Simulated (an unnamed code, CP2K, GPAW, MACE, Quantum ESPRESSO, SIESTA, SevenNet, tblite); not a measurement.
## Atom list for Liquid K2CO3 at 1100 K (108 atoms)

This is the built cell with every atom moved at random. Method: Kohn-Sham DFT, PBE, GTH-PBE pseudopotentials, Gaussian and plane waves, DZVP-MOLOPT-SR-GTH, orbital transformation; 600/50 Ry (CP2K 2026.2); Γ point; density 1.93 g/cm³.

Cell vectors (Å):

```
12.892 0.000 0.000
0.000 12.892 0.000
0.000 0.000 12.892
```

Positions (Å):

```
1 C 3.220 5.009 8.643
2 O 2.069 4.851 9.196
3 O 4.051 4.136 8.580
4 O 3.550 6.297 8.478
5 C 11.738 7.703 12.680
6 O 11.717 8.784 0.197
7 O 10.855 7.284 11.937
8 O 12.797 6.978 0.159
9 C 10.869 2.085 2.470
10 O 11.416 3.178 2.266
11 O 9.858 1.937 1.942
12 O 11.193 1.135 3.490
13 C 10.160 1.332 8.003
14 O 8.951 1.692 8.066
15 O 10.632 0.424 8.734
16 O 10.981 2.064 7.315
17 C 12.790 0.769 11.480
18 O 0.034 2.033 11.373
19 O 11.767 0.353 11.737
20 O 0.979 0.225 11.738
21 C 3.850 12.329 8.262
22 O 3.302 11.274 8.195
23 O 5.243 12.341 8.019
24 O 3.316 0.384 8.756
25 C 3.240 12.332 3.383
26 O 2.811 0.002 2.342
27 O 2.510 11.430 3.765
28 O 4.331 12.729 3.773
29 C 8.202 4.947 11.200
30 O 7.760 6.108 10.938
31 O 9.395 4.672 11.665
32 O 7.420 3.902 10.753
33 C 2.887 4.230 12.886
34 O 3.005 3.038 0.254
35 O 2.328 5.043 0.970
36 O 3.290 4.839 11.944
37 C 7.225 12.747 12.593
38 O 7.905 11.836 12.078
39 O 6.620 0.446 11.739
40 O 7.122 0.084 0.965
41 C 2.897 3.818 5.175
42 O 2.476 2.813 5.628
43 O 4.111 4.099 5.435
44 O 2.161 4.673 4.799
45 C 6.803 4.387 3.763
46 O 7.343 5.414 3.258
47 O 7.070 3.978 4.912
48 O 6.054 3.700 3.050
49 C 8.918 10.598 3.800
50 O 8.548 9.614 3.050
51 O 8.082 11.381 4.020
52 O 10.265 10.621 3.901
53 C 7.688 9.111 8.136
54 O 6.871 9.841 7.644
55 O 8.584 9.554 8.987
56 O 7.750 7.799 7.914
57 C 3.914 8.412 4.260
58 O 4.513 8.825 3.277
59 O 4.406 8.170 5.454
60 O 2.770 8.062 4.161
61 C 4.429 9.139 12.435
62 O 4.636 10.321 12.886
63 O 3.266 8.864 12.069
64 O 5.538 8.583 11.919
65 C 0.224 9.256 9.031
66 O 12.505 10.225 8.637
67 O 1.027 8.601 8.323
68 O 12.813 8.785 10.146
69 C 11.354 5.860 5.618
70 O 11.966 6.445 4.827
71 O 10.328 6.322 6.148
72 O 11.794 4.771 5.814
73 K 7.041 1.256 3.578
74 K 0.269 0.578 1.788
75 K 5.889 2.959 12.485
76 K 5.771 5.996 6.834
77 K 9.389 3.668 6.033
78 K 5.230 6.073 11.215
79 K 2.281 9.432 1.594
80 K 7.982 8.393 11.822
81 K 4.160 5.898 2.966
82 K 9.950 7.147 9.187
83 K 1.750 6.814 6.252
84 K 0.963 6.503 2.587
85 K 5.477 10.707 5.127
86 K 11.199 8.921 6.692
87 K 5.547 11.150 10.550
88 K 1.963 6.825 10.849
89 K 12.856 4.004 7.898
90 K 3.880 0.186 12.560
91 K 5.250 2.415 6.891
92 K 6.050 10.644 1.909
93 K 12.713 2.835 4.813
94 K 12.362 4.285 12.838
95 K 7.663 12.324 9.388
96 K 1.346 10.601 5.907
97 K 10.840 10.345 10.918
98 K 4.516 8.792 8.207
99 K 9.608 12.306 1.289
100 K 0.429 12.702 9.041
101 K 9.440 12.420 6.119
102 K 10.565 2.526 10.403
103 K 11.028 7.996 3.014
104 K 0.977 10.306 11.789
105 K 6.922 7.564 4.939
106 K 3.531 2.450 2.613
107 K 9.438 4.937 1.387
108 K 2.870 2.384 10.285
```

**Question.** What force acts on each atom, and what charge does it carry?

Columns: atom, q, fx, fy, fz (forces in eV/Å, q the Hirshfeld charge in e).

```
1 0.18 -1.461 4.638 2.195
2 -0.34 -2.390 -1.366 -0.362
3 -0.28 3.524 -3.883 -0.925
4 -0.35 0.750 0.622 -1.041
5 0.16 3.141 -7.892 -1.696
6 -0.32 -0.319 13.015 4.981
7 -0.31 -3.270 -2.474 -2.854
8 -0.36 0.427 -1.640 0.267
9 0.15 4.367 -1.744 7.303
10 -0.32 5.200 3.851 0.384
11 -0.29 -11.002 -3.119 -5.871
12 -0.39 1.081 1.645 -1.823
13 0.12 1.187 1.993 0.125
14 -0.31 -2.880 -0.251 -0.555
15 -0.32 0.584 -3.032 1.168
16 -0.33 1.418 0.622 -1.157
17 0.14 7.823 7.032 1.403
18 -0.35 0.167 4.910 -2.555
19 -0.27 -13.450 -7.287 1.917
20 -0.33 5.913 -5.248 0.079
21 0.17 8.358 0.515 -0.705
22 -0.31 -4.105 -7.962 -1.625
23 -0.39 -1.474 0.635 -0.088
24 -0.31 -3.110 6.918 2.573
25 0.17 -0.476 1.159 -2.510
26 -0.36 -1.940 2.963 -5.318
27 -0.34 -2.495 -5.128 3.913
28 -0.31 5.020 0.596 3.067
29 0.17 -0.498 -3.955 -2.238
30 -0.32 0.250 1.763 0.541
31 -0.34 -0.359 0.308 0.400
32 -0.37 1.043 1.476 1.453
33 0.19 -2.907 3.601 6.540
34 -0.30 0.855 -5.302 -0.058
35 -0.37 -0.001 -1.043 0.243
36 -0.28 2.611 1.754 -6.075
37 0.17 1.047 -1.517 2.964
38 -0.32 4.176 -4.969 0.221
39 -0.31 -6.013 5.902 -4.406
40 -0.32 -0.205 0.199 1.192
41 0.14 5.257 1.830 2.774
42 -0.33 -3.824 -9.924 2.751
43 -0.35 4.152 1.505 -0.882
44 -0.32 -6.026 7.341 -5.091
45 0.16 0.745 -0.093 -0.563
46 -0.35 1.284 3.461 -0.719
47 -0.32 1.139 -0.917 4.060
48 -0.33 -3.291 -2.780 -3.355
49 0.16 7.164 -7.073 -4.894
50 -0.36 -1.053 -3.376 -1.091
51 -0.28 -6.032 8.459 4.319
52 -0.37 -0.379 1.131 2.273
53 0.17 3.784 -4.578 2.255
54 -0.28 -3.894 3.478 -2.652
55 -0.34 1.223 0.825 1.096
56 -0.34 -0.745 0.179 -0.767
57 0.17 1.948 -0.865 3.759
58 -0.29 3.878 2.025 -3.381
59 -0.32 2.374 0.798 0.999
60 -0.30 -8.849 -1.894 -1.649
61 0.19 3.357 1.673 -3.698
62 -0.33 -0.506 2.157 1.994
63 -0.28 -2.515 -2.222 0.090
64 -0.33 -1.451 -0.864 0.883
65 0.16 1.589 -4.036 0.343
66 -0.32 -3.344 6.538 -3.043
67 -0.31 2.231 -1.164 -2.962
68 -0.32 -0.653 -1.352 4.329
69 0.17 -4.282 -0.464 3.308
70 -0.32 6.664 9.832 -9.706
71 -0.33 -3.941 1.796 2.901
72 -0.33 1.655 -9.261 3.889
73 0.45 -0.058 0.077 -0.433
74 0.44 0.330 -0.039 -0.181
75 0.42 0.469 -0.110 0.085
76 0.40 -0.791 -1.198 0.869
77 0.40 -0.216 0.186 0.105
78 0.38 0.315 0.087 -0.771
79 0.43 0.387 0.225 0.737
80 0.41 0.625 0.301 0.114
81 0.39 0.205 -0.619 0.126
82 0.41 -0.259 -0.466 0.467
83 0.36 0.307 -0.309 0.379
84 0.40 0.126 -0.850 0.079
85 0.38 -0.004 0.527 0.758
86 0.46 -0.386 -0.210 -0.192
87 0.39 -0.528 -0.581 0.020
88 0.34 -0.607 0.229 -0.090
89 0.46 0.403 -0.326 0.301
90 0.44 -0.500 -0.072 0.635
91 0.41 -0.393 -0.303 0.216
92 0.36 0.747 0.060 0.555
93 0.35 0.577 -0.541 -0.385
94 0.41 0.411 0.075 -0.121
95 0.36 1.004 0.843 -0.772
96 0.49 0.588 0.099 0.301
97 0.40 -0.558 0.148 -0.178
98 0.40 -0.545 -0.005 -0.103
99 0.39 0.271 -0.123 0.317
100 0.41 0.185 0.092 -0.570
101 0.47 0.293 -0.015 -0.366
102 0.40 -0.845 0.035 0.384
103 0.44 -0.833 0.834 -0.350
104 0.41 0.187 0.031 0.077
105 0.40 1.246 0.573 -0.959
106 0.37 0.188 0.242 0.993
107 0.46 -0.382 -0.345 0.118
108 0.37 -0.428 0.568 -0.118
```

The network of bonds at the start is that of the classical potential that made the cell, and needn't be the one that DFT or experiment would give. Only the Γ point is sampled, in a cell whose shortest periodic width is 13 Å.

The r.m.s. force component is 3.16 eV/Å; the longest force, 15.4 eV/Å, acts on O19.

The run (CP2K, single point, PBE, K2CO3, 108 atoms, k-mesh 1×1×1, basis DZVP-MOLOPT-SR-GTH) took 9.6 min on 2 threads of Arm Neoverse V1, shared host.

[Logs are printed without paths, hosts, clocks, repeated set-up lines and the standing remarks that a program may print on its own settings, such as how far it seeks lower states.]

[Hosts, paths, dates, database ids (printed as entryN), source tags and the programs' standing remarks are cut or masked in the printed files.]

[This study's Quantum ESPRESSO runs used version 7.5.]
